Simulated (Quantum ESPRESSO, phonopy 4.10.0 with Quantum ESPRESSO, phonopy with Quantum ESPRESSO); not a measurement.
**WS2, 4 layers: zone-centre modes from displaced atoms**

Is this structure of WS2, 4 layers stable at the zone centre?

Program: Quantum ESPRESSO 7.5. Level of theory: DFT LDA, scalar-relativistic, plane waves, JTH PAW pseudopotentials (first level). Results are calculated unless marked as measured.

### 1. Set-up

The cell holds 12 atoms: 4 W and 8 S. Its edges and angles: a = 3.155 Å, b = 3.155 Å, c = 36.620 Å, α = 90.0°, β = 90.0°, γ = 120.0°. Vacuum lies along c.

### 2. The level's own cell, Quantum ESPRESSO PBEsol+D3

A level has its own equilibrium cell, which is sought here; levels that aren't relaxed below take the first one's cell. Plane waves with GBRV ultrasoft potentials: the basis doesn't move with the atoms and converges with the cutoff.

This step: DFT PBEsol+D3, plane waves, GBRV ultrasoft pseudopotentials (Quantum ESPRESSO 7.5).

Contents of relax.py:

```python
import os
import numpy as np
from ase.io import read, write
from ase.calculators.espresso import Espresso, EspressoProfile
from ase.constraints import FixSymmetry
from ase.optimize import BFGS
from ase.filters import FrechetCellFilter

def calculator(label):
    return Espresso(profile=EspressoProfile(command='mpirun -n 16 pw.x -nk 16', pseudo_dir=os.path.abspath('pseudo')), directory=label,
                    pseudopotentials={'W': 'W.upf', 'S': 'S.upf'}, kpts=(9, 9, 1),
                    input_data=dict(ecutwfc=54.0, ecutrho=324.0, occupations='smearing', smearing='gaussian', degauss=0.002, conv_thr=1e-10,
                                    mixing_beta=0.7, electron_maxstep=200, tprnfor=True, tstress=True, vdw_corr='dft-d3', dftd3_version=3))

atoms = read('POSCAR')
atoms.set_constraint(FixSymmetry(atoms, symprec=1e-3))
atoms.calc = calculator('relax')
opt = BFGS(FrechetCellFilter(atoms, mask=[1, 1, 0, 0, 0, 1]), trajectory='relax.traj')
if not opt.run(fmax=0.002, steps=80):
    raise RuntimeError('relaxation not converged')
print('cell', atoms.cell.cellpar().round(4), 'volume per atom', round(atoms.get_volume() / len(atoms), 4))
```

Contents of POSCAR:

```
W  S 
 1.0000000000000000
     1.5774999999999999   -2.7323101489399035    0.0000000000000000
     1.5774999999999999    2.7323101489399035    0.0000000000000000
     0.0000000000000000    0.0000000000000000   36.6200000000000045
 W   S  
   4   8
Direct
  0.3333333333333333  0.6666666666666666  0.2476788640087384
  0.6666666666666666  0.3333333333333334  0.4158929546695795
  0.3333333333333333  0.6666666666666666  0.5841070453304205
  0.6666666666666666  0.3333333333333334  0.7523211359912616
  0.6666666666666666  0.3333333333333334  0.2905516111414528
  0.6666666666666666  0.3333333333333334  0.2048061168760240
  0.3333333333333333  0.6666666666666666  0.4587657018022938
  0.3333333333333333  0.6666666666666666  0.3730202075368651
  0.6666666666666666  0.3333333333333334  0.6269797924631348
  0.6666666666666666  0.3333333333333334  0.5412342981977061
  0.3333333333333333  0.6666666666666666  0.7951938831239760
  0.3333333333333333  0.6666666666666666  0.7094483888585472
```

On the command line:

```bash
$ python relax.py
```

What it wrote:

```text

```

The job ended after 32 min (16 MPI ranks of Arm Neoverse N1, shared host).

The run was cut off at its time limit.

The time allotted to this level ran out, so this level gives no phonons.

### 3. The level's own cell, Quantum ESPRESSO LDA

A level has its own equilibrium cell, which is sought here; levels that aren't relaxed below take the first one's cell. Plane waves with JTH PAW potentials: the basis doesn't move with the atoms and converges with the cutoff.

The potential files change with the level, under the same file names as before.

This step: DFT LDA, scalar-relativistic, plane waves, JTH PAW pseudopotentials (Quantum ESPRESSO 7.5).

Edit relax.py of step 2 so:

```diff
@@ -11,4 +11,4 @@
                     pseudopotentials={'W': 'W.upf', 'S': 'S.upf'}, kpts=(9, 9, 1),
-                    input_data=dict(ecutwfc=54.0, ecutrho=324.0, occupations='smearing', smearing='gaussian', degauss=0.002, conv_thr=1e-10,
-                                    mixing_beta=0.7, electron_maxstep=200, tprnfor=True, tstress=True, vdw_corr='dft-d3', dftd3_version=3))
+                    input_data=dict(ecutwfc=54.0, ecutrho=270.0, occupations='smearing', smearing='gaussian', degauss=0.002, conv_thr=1e-10,
+                                    mixing_beta=0.7, electron_maxstep=200, tprnfor=True, tstress=True))
```

POSCAR is that of step 2.

On the command line:

```bash
$ python relax.py
```

What it wrote:

```text
[banners, grids, parts of the stress and lines that vanish by symmetry left out]
[clock times left out]
Step          Energy          fmax
BFGS:    0   -47311.707016        0.446481
BFGS:    1   -47311.725419        0.385663
BFGS:    2   -47311.747849        0.205453
BFGS:    3   -47311.749626        0.193904
[...]
BFGS:   23   -47311.772043        0.009826
BFGS:   24   -47311.772044        0.000512
cell [  3.1269   3.1269  36.62    90.      90.     120.    ] volume per atom 25.841
```

Elapsed: 36 min, on 16 MPI ranks; 9.5 h of CPU time.

Relaxation path (22 of 25):

| step | energy less that of the first step (eV) | largest force (eV/Å) | volume (Å³) |
| --- | --- | --- | --- |
| 1 | 0.0000 | 0.4173 | 315.68 |
| 2 | -0.0184 | 0.2805 | 315.35 |
| 3 | -0.0408 | 0.0759 | 314.24 |
| 4 | -0.0426 | 0.0830 | 314.03 |
| 6 | -0.0612 | 0.0452 | 309.93 |
| 7 | -0.0613 | 0.0105 | 309.88 |
| 8 | -0.0613 | 0.0134 | 309.89 |
| 9 | -0.0614 | 0.0486 | 309.92 |
| 10 | -0.0616 | 0.0728 | 309.98 |
| 11 | -0.0620 | 0.0974 | 310.07 |
| 12 | -0.0627 | 0.0947 | 310.14 |
| 14 | -0.0637 | 0.0430 | 310.08 |
| 15 | -0.0639 | 0.0219 | 310.02 |
| 16 | -0.0640 | 0.0154 | 310.02 |
| 17 | -0.0640 | 0.0142 | 310.05 |
| 18 | -0.0640 | 0.0167 | 310.06 |
| 19 | -0.0641 | 0.0257 | 310.10 |
| 20 | -0.0642 | 0.0473 | 310.16 |
| 22 | -0.0647 | 0.0707 | 310.23 |
| 23 | -0.0650 | 0.0386 | 310.18 |
| 24 | -0.0650 | 0.0098 | 310.12 |
| 25 | -0.0650 | 0.0005 | 310.09 |

| cell as run | before | after | change |
| --- | --- | --- | --- |
| a (Å) | 3.155 | 3.127 | -0.9 % |
| b (Å) | 3.155 | 3.127 | -0.9 % |

The atoms that moved most (Å, along periodic axes as changes of fractional coordinates times the final cell, across vacuum about the mean position):

| atom | dx | dy | dz | length |
| --- | --- | --- | --- | --- |
| S11 | 0.000 | 0.000 | -0.133 | 0.133 |
| S6 | 0.000 | 0.000 | 0.133 | 0.133 |
| W4 | 0.000 | 0.000 | -0.123 | 0.123 |
| W1 | 0.000 | 0.000 | 0.123 | 0.123 |
| S12 | 0.000 | 0.000 | -0.115 | 0.115 |
| S5 | 0.000 | 0.000 | 0.115 | 0.115 |
| S8 | 0.000 | 0.000 | 0.048 | 0.048 |
| S9 | 0.000 | 0.000 | -0.048 | 0.048 |

Final coordinates:

```cif
data_structure
_symmetry_space_group_name_H-M 'P 1'
_symmetry_Int_Tables_number 1
_cell_length_a 3.1269
_cell_length_b 3.1269
_cell_length_c 36.6200
_cell_angle_alpha 90.000
_cell_angle_beta 90.000
_cell_angle_gamma 120.000
_cell_volume 310.09
loop_
_atom_site_label
_atom_site_type_symbol
_atom_site_fract_x
_atom_site_fract_y
_atom_site_fract_z
_atom_site_occupancy
W1 W 0.33333 0.66667 0.25103 1
W2 W 0.66667 0.33333 0.41698 1
W3 W 0.33333 0.66667 0.58302 1
W4 W 0.66667 0.33333 0.74897 1
S5 S 0.66667 0.33333 0.29369 1
S6 S 0.66667 0.33333 0.20845 1
S7 S 0.33333 0.66667 0.45962 1
S8 S 0.33333 0.66667 0.37433 1
S9 S 0.66667 0.33333 0.62567 1
S10 S 0.66667 0.33333 0.54038 1
S11 S 0.33333 0.66667 0.79155 1
S12 S 0.33333 0.66667 0.70631 1
```

Worked out from the results:

* area per atom: 0.706 Å²

The cutoff is raised for this step, since the stress converges more slowly than the forces and a low one would shrink the cell.

### 4. Forces on displaced atoms, Quantum ESPRESSO LDA (own cell)

At the zone centre all cells move alike, so single atoms of the unit cell are moved, by 0.02 Å along the few directions that symmetry leaves unlike. In this tall cell the chosen directions point almost along c, so the in-plane shifts are only some thousandths of an Å and the in-plane and shear modes carry more noise.

Contents of forces.py:

```python
import os
import numpy as np
from ase.io import read, write
from ase.calculators.espresso import Espresso, EspressoProfile
from glob import glob

def calculator(label):
    return Espresso(profile=EspressoProfile(command='mpirun -n 16 pw.x -nk 16', pseudo_dir=os.path.abspath('pseudo')), directory=label,
                    pseudopotentials={'W': 'W.upf', 'S': 'S.upf'}, kpts=(9, 9, 1),
                    input_data=dict(ecutwfc=40.0, ecutrho=200.0, occupations='smearing', smearing='gaussian', degauss=0.002, conv_thr=1e-10,
                                    mixing_beta=0.7, electron_maxstep=200, tprnfor=True, tstress=False))

forces = []
for name in sorted(glob('POSCAR-*')):
    atoms = read(name, format='vasp')
    atoms.calc = calculator(name.replace('POSCAR', 'disp'))
    forces.append(atoms.get_forces())
    print(name, 'energy', round(atoms.get_potential_energy(), 6), 'eV  largest force', round(float(abs(forces[-1]).max()), 5), 'eV/A', flush=True)
np.save('forces.npy', np.array(forces))
```

Contents of POSCAR:

```
W  S 
 1.0000000000000000
     1.5634739987549608   -2.7080164021564714    0.0000000000000000
     1.5634739987549608    2.7080164021564714    0.0000000000000000
     0.0000000000000000    0.0000000000000000   36.6199999999999974
 W   S  
   4   8
Direct
  0.3333333333333332  0.6666666666666665  0.2510336000000000
  0.6666666666666665  0.3333333333333333  0.4169757000000000
  0.3333333333333332  0.6666666666666665  0.5830243000000002
  0.6666666666666665  0.3333333333333333  0.7489664000000001
  0.6666666666666665  0.3333333333333333  0.2936909000000000
  0.6666666666666665  0.3333333333333333  0.2084480000000000
  0.3333333333333332  0.6666666666666665  0.4596247000000001
  0.3333333333333332  0.6666666666666665  0.3743271000000000
  0.6666666666666665  0.3333333333333333  0.6256729000000000
  0.6666666666666665  0.3333333333333333  0.5403753000000000
  0.3333333333333332  0.6666666666666665  0.7915520000000001
  0.3333333333333332  0.6666666666666665  0.7063091000000000
```

Contents of displace.py:

```python
import phonopy
from phonopy.interface.calculator import read_crystal_structure, write_supercells_with_displacements

cell, info = read_crystal_structure('POSCAR', interface_mode='vasp')
ph = phonopy.Phonopy(cell, supercell_matrix=[1, 1, 1], primitive_matrix='P')
ph.generate_displacements(distance=0.02)
write_supercells_with_displacements('vasp', ph.supercell, ph.supercells_with_displacements)
ph.save('phonopy_disp.yaml')
print(len(ph.supercells_with_displacements), 'displaced supercells of', len(ph.supercell), 'atoms')
```

On the command line:

```bash
$ python displace.py
$ python forces.py
```

What it wrote:

```text
[banners, grids, parts of the stress and lines that vanish by symmetry left out]
POSCAR-001 energy -47311.660751 eV  largest force 0.67844 eV/A
POSCAR-002 energy -47311.660726 eV  largest force 0.67989 eV/A
[...]
POSCAR-011 energy -47311.66359 eV  largest force 0.3924 eV/A
POSCAR-012 energy -47311.663918 eV  largest force 0.36485 eV/A
```

Run time: 30 min. Hardware: 16 MPI ranks.

The largest force components lie between 0.36 and 0.68 eV/Å. The forces are taken at 40 Ry, well under the cutoff of the relaxation, so they carry a larger basis error.

### 5. Force constants by phonopy, Quantum ESPRESSO LDA (own cell)

Forces over shifts give the constants, symmetry fills in the rest, and the drift of the forces is removed so that the acoustic modes vanish at Γ.

Contents of phonons.py:

```python
import numpy as np
import phonopy

ph = phonopy.load('phonopy_disp.yaml', produce_fc=False, is_nac=False)
f = np.load('forces.npy')
ph.forces = f - f.mean(axis=1, keepdims=True)
ph.produce_force_constants()
ph.symmetrize_force_constants()
ph.run_qpoints([[0, 0, 0]])
print('THz', np.round(ph.qpoints.frequencies[0], 3))
ph.set_irreps([0, 0, 0], degeneracy_tolerance=0.05)
ph.show_irreps()
```

On the command line:

```bash
$ python phonons.py
```

What it wrote:

```text
THz [ 0.     0.     0.     0.32   0.32   0.527  0.587  0.587  0.775  0.775
  0.94   1.202  8.945  8.945  8.967  8.967  8.991  8.991  9.006  9.006
 10.754 10.754 10.754 10.754 10.791 10.791 10.791 10.791 12.579 12.607
 12.644 12.673 13.178 13.215 13.246 13.254]

-------------------------------
  Irreducible representations
-------------------------------
q-point: [0. 0. 0.]
Point group: -3m
Point group at q-point: -3m

Original rotation matrices:

     1         2         3         4         5         6
 --------  --------  --------  --------  --------  --------
  1  0  0  -1  0  0   0 -1  0   0  1  0  -1  1  0   1 -1  0
  0  1  0   0 -1  0   1 -1  0  -1  1  0  -1  0  0   1  0  0
  0  0  1   0  0 -1   0  0  1   0  0 -1   0  0  1   0  0 -1

     7         8         9        10        11        12
 --------  --------  --------  --------  --------  --------
  0  1  0   0 -1  0   1 -1  0  -1  1  0  -1  0  0   1  0  0
  1  0  0  -1  0  0   0 -1  0   0  1  0  -1  1  0   1 -1  0
  0  0 -1   0  0  1   0  0 -1   0  0  1   0  0 -1   0  0  1

Transformation matrix:

 1.000 -0.000  0.000
-0.000  1.000  0.000
 0.000  0.000  1.000

Rotation matrices after transformation matrix:

     E         i        C3        S6        C3        S6
 --------  --------  --------  --------  --------  --------
  1  0  0  -1  0  0   0 -1  0   0  1  0  -1  1  0   1 -1  0
  0  1  0   0 -1  0   1 -1  0  -1  1  0  -1  0  0   1  0  0
  0  0  1   0  0 -1   0  0  1   0  0 -1   0  0  1   0  0 -1

    C2'       sgd       C2'       sgd       C2'       sgd
 --------  --------  --------  --------  --------  --------
  0  1  0   0 -1  0   1 -1  0  -1  1  0  -1  0  0   1  0  0
  1  0  0  -1  0  0   0 -1  0   0  1  0  -1  1  0   1 -1  0
  0  0 -1   0  0  1   0  0 -1   0  0  1   0  0 -1   0  0  1

Character table:

  1 (  -0.000): Not found. Try adjusting tolerance value in IRREPS.
    ( 3,   0.0) ( 3, 180.0) ( 0,   0.0) ( 0,   0.0) ( 0,   0.0) ( 0,   0.0)
    ( 1, 180.0) ( 1,   0.0) ( 1, 180.0) ( 1,   0.0) ( 1, 180.0) ( 1,   0.0)

  4 (   0.320): Eg
    ( 2,   0.0) ( 2,   0.0) ( 1, 180.0) ( 1, 180.0) ( 1, 180.0) ( 1, 180.0)
    ( 0,   0.0) ( 0,   0.0) ( 0,   0.0) ( 0,   0.0) ( 0,   0.0) ( 0,   0.0)

  6 (   0.527): A1g
    ( 1,   0.0) ( 1,   0.0) ( 1,   0.0) ( 1,   0.0) ( 1,   0.0) ( 1,   0.0)
    ( 1,   0.0) ( 1,   0.0) ( 1,   0.0) ( 1,   0.0) ( 1,   0.0) ( 1,   0.0)

  7 (   0.587): Eu
    ( 2,   0.0) ( 2, 180.0) ( 1, 180.0) ( 1,   0.0) ( 1, 180.0) ( 1,   0.0)
    ( 0,   0.0) ( 0,   0.0) ( 0,   0.0) ( 0,   0.0) ( 0,   0.0) ( 0,   0.0)

  9 (   0.775): Eg
    ( 2,   0.0) ( 2,   0.0) ( 1, 180.0) ( 1, 180.0) ( 1, 180.0) ( 1, 180.0)
    ( 0,   0.0) ( 0,   0.0) ( 0,   0.0) ( 0,   0.0) ( 0,   0.0) ( 0,   0.0)

 11 (   0.940): A2u
    ( 1,   0.0) ( 1, 180.0) ( 1,   0.0) ( 1, 180.0) ( 1,   0.0) ( 1, 180.0)
    ( 1, 180.0) ( 1,   0.0) ( 1, 180.0) ( 1,   0.0) ( 1, 180.0) ( 1,   0.0)

 12 (   1.202): A1g
    ( 1,   0.0) ( 1,   0.0) ( 1,   0.0) ( 1,   0.0) ( 1,   0.0) ( 1,   0.0)
    ( 1,   0.0) ( 1,   0.0) ( 1,   0.0) ( 1,   0.0) ( 1,   0.0) ( 1,   0.0)

 13 (   8.945): Not found. Try adjusting tolerance value in IRREPS.
    ( 8,   0.0) ( 0,   0.0) ( 4, 180.0) ( 0,   0.0) ( 4, 180.0) ( 0,   0.0)
    ( 0,   0.0) ( 0,   0.0) ( 0,   0.0) ( 0,   0.0) ( 0,   0.0) ( 0,   0.0)

 21 (  10.754): Not found. Try adjusting tolerance value in IRREPS.
    ( 8,   0.0) ( 0,   0.0) ( 4, 180.0) ( 0,   0.0) ( 4, 180.0) ( 0,   0.0)
    ( 0,   0.0) ( 0,   0.0) ( 0,   0.0) ( 0,   0.0) ( 0,   0.0) ( 0,   0.0)

 29 (  12.579): Not found. Try adjusting tolerance value in IRREPS.
    ( 4,   0.0) ( 0,   0.0) ( 4,   0.0) ( 0,   0.0) ( 4,   0.0) ( 0,   0.0)
    ( 0,   0.0) ( 4,   0.0) ( 0,   0.0) ( 4,   0.0) ( 0,   0.0) ( 4,   0.0)

 33 (  13.178): Not found. Try adjusting tolerance value in IRREPS.
    ( 4,   0.0) ( 0,   0.0) ( 4,   0.0) ( 0,   0.0) ( 4,   0.0) ( 0,   0.0)
    ( 0,   0.0) ( 4,   0.0) ( 0,   0.0) ( 4,   0.0) ( 0,   0.0) ( 4,   0.0)
```

Worked out from the results:

```
highest optical zone-centre mode (no LO-TO term) : 442.1 cm⁻¹
lowest optical zone-centre mode                  : 10.66 cm⁻¹
```

No LO-TO term; unit eigenvectors of the mass-weighted matrix. Modes at Γ, with each element's share of the kinetic energy; the lowest 24 and highest 6 of 36:

| mode | frequency (cm⁻¹) | W % | S % |
| --- | --- | --- | --- |
| 1 | 0.0 | 74 | 26 |
| 2 | 0.0 | 74 | 26 |
| 3 | 0.0 | 74 | 26 |
| 4 | 10.7 | 74 | 26 |
| 5 | 10.7 | 74 | 26 |
| 6 | 17.6 | 74 | 26 |
| 7 | 19.6 | 74 | 26 |
| 8 | 19.6 | 74 | 26 |
| 9 | 25.8 | 74 | 26 |
| 10 | 25.8 | 74 | 26 |
| 11 | 31.4 | 75 | 25 |
| 12 | 40.1 | 75 | 25 |
| 13 | 298.4 | 0 | 100 |
| 14 | 298.4 | 0 | 100 |
| 15 | 299.1 | 0 | 100 |
| 16 | 299.1 | 0 | 100 |
| 17 | 299.9 | 0 | 100 |
| 18 | 299.9 | 0 | 100 |
| 19 | 300.4 | 0 | 100 |
| 20 | 300.4 | 0 | 100 |
| 21 | 358.7 | 26 | 74 |
| 22 | 358.7 | 26 | 74 |
| 23 | 358.7 | 26 | 74 |
| 24 | 358.7 | 26 | 74 |
| 31 | 421.8 | 0 | 100 |
| 32 | 422.7 | 0 | 100 |
| 33 | 439.6 | 26 | 74 |
| 34 | 440.8 | 25 | 75 |
| 35 | 441.8 | 25 | 75 |
| 36 | 442.1 | 25 | 75 |

Displacements in mode 6 (17.6 cm⁻¹), the largest set to 1:
```
W1   0.00  0.00 -1.00
W2   0.00  0.00 -0.40
W3   0.00  0.00  0.40
W4   0.00  0.00  1.00
S5   0.00  0.00 -0.99
S6   0.00  0.00 -1.00
S7   0.00  0.00 -0.38
S8   0.00  0.00 -0.41
S9   0.00  0.00  0.41
S10  0.00  0.00  0.38
S11  0.00  0.00  1.00
S12  0.00  0.00  0.99
```

Displacements in mode 24 (358.7 cm⁻¹), the largest set to 1:
```
W1   0.00  0.00  0.00
W2  -0.35 -0.01  0.00
W3   0.35  0.01  0.00
W4   0.00  0.00  0.00
S5  -0.01  0.00  0.00
S6  -0.01  0.00  0.00
S7   1.00  0.03  0.00
S8   0.99  0.03  0.00
S9  -0.99 -0.03  0.00
S10 -1.00 -0.03  0.00
S11  0.01  0.00  0.00
S12  0.01  0.00  0.00
```

The lowest optical mode at Γ lies at 11 cm⁻¹. The 9 lowest optical modes, in which whole layers slide or breathe, lie at 11, 18, 20, 26, 31 and 40 cm⁻¹.

### 6. Outcome

```json
{
  "space group after relaxation": "P-3m1",
  "highest optical zone-centre mode (no LO-TO term) (first level)": "442.1 cm⁻¹"
}
```

With Quantum ESPRESSO LDA the optical modes of WS2 at the zone centre run from 11 to 442 cm⁻¹, so it is stable at Γ. The rigid-layer modes lie at 11, 18, 20, 26, 31 and 40 cm⁻¹ with LDA. The shear modes among them rest on in-plane shifts of a few thousandths of an Å and are less sure than the breathing modes. No phonons were obtained from Quantum ESPRESSO PBEsol+D3. These are harmonic frequencies at zero temperature: anharmonic shifts and linewidths and thermal expansion are left out. Spin-orbit coupling is left out, which can matter for the heavy elements here. The sheet is repeated along c with vacuum between and no cut of the Coulomb interaction. The slab follows the bulk's usual stacking. Volumes include the vacuum, so their changes are changes of area. Without a dispersion term the binding between layers is left to the functional's own error: LDA binds by chance, gradient-corrected functionals hardly bind.

[Host names and launcher messages were left out of these logs when they were recorded.]

[Logs are printed without paths, hosts, clocks, repeated set-up lines and the standing remarks that a program may print on its own settings, such as how far it seeks lower states.]

[Hosts, paths, dates, database ids (printed as entryN), source tags and the programs' standing remarks are cut or masked in the printed files.]
